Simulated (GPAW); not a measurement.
Two runs on TiS2 (2H monolayer).

The cell holds 3 atoms: 1 Ti and 2 S. Its edges and angles: a = 3.255 Å, b = 3.255 Å, c = 14.400 Å, α = 90.0°, β = 90.0°, γ = 120.0°. Vacuum lies along c.

```
Ti S
1.0
     3.25481    0.00000    0.00000
    -1.62741    2.81875    0.00000
     0.00000    0.00000   14.40000
Ti S
1 2
Direct
  0.33333 0.66667 0.50000
  0.66667 0.33333 0.60406
  0.66667 0.33333 0.39594
```

The structure was relaxed with LDA. The runs that relaxed it are not among those shown.

The first (GPAW, one-shot HSE06 on LDA, PAW, 9×9×1 mesh, static) moved the gap on the mesh from 0.62 eV to 1.84 eV.

Question: What gap does the second give (GPAW, G0W0 on LDA, PAW, 9×9×1 mesh, 99 bands, screening to 48 eV, full frequency, Hilbert transform)?

1.64 eV, that is −0.19 eV from the first. The hybrid holds a fixed share of exchange, while G0W0 computes the screening of this system.

These stock PAW sets were not made for GW.

In the G0W0 run levels were corrected at 3 k points alone, so a gap called «on the mesh» is the least over those, and an edge elsewhere would be missed.

Measured cost of this study's runs, whether or not they are used above (GPAW, TiS2, 3 atoms, cutoff 450 eV), all on 4 MPI ranks of Arm Neoverse V1, shared host:

| run | level | k-mesh | bands | screening cutoff | frequencies | wall time |
| --- | --- | --- | --- | --- | --- | --- |
| SCF | LDA | 12×12×1 | – | – | – | 7.4 s |
| states at fixed density | LDA | 9×9×1 | 224 | – | – | 69 s |
| G0W0 | LDA | 9×9×1 | 99 | 48 eV | full frequency | 81 s |
| hybrid levels | HSE06 on LDA | 9×9×1 | – | – | – | 4.8 s |

Each time is that of one step. Some steps read the files of earlier runs, which need not all be listed here.

[Paths, hosts, dates, memory and timing lines, banners, echoed tables and standing remarks are left out of the program output.]

[Logs are printed without paths, hosts, clocks, repeated set-up lines and the standing remarks that a program may print on its own settings, such as how far it seeks lower states.]

[Runs of the session that timed out or met a known fault of the program may be left out.]

[Hosts, paths, dates, database ids (printed as entryN), source tags and the programs' standing remarks are cut or masked in the printed files.]
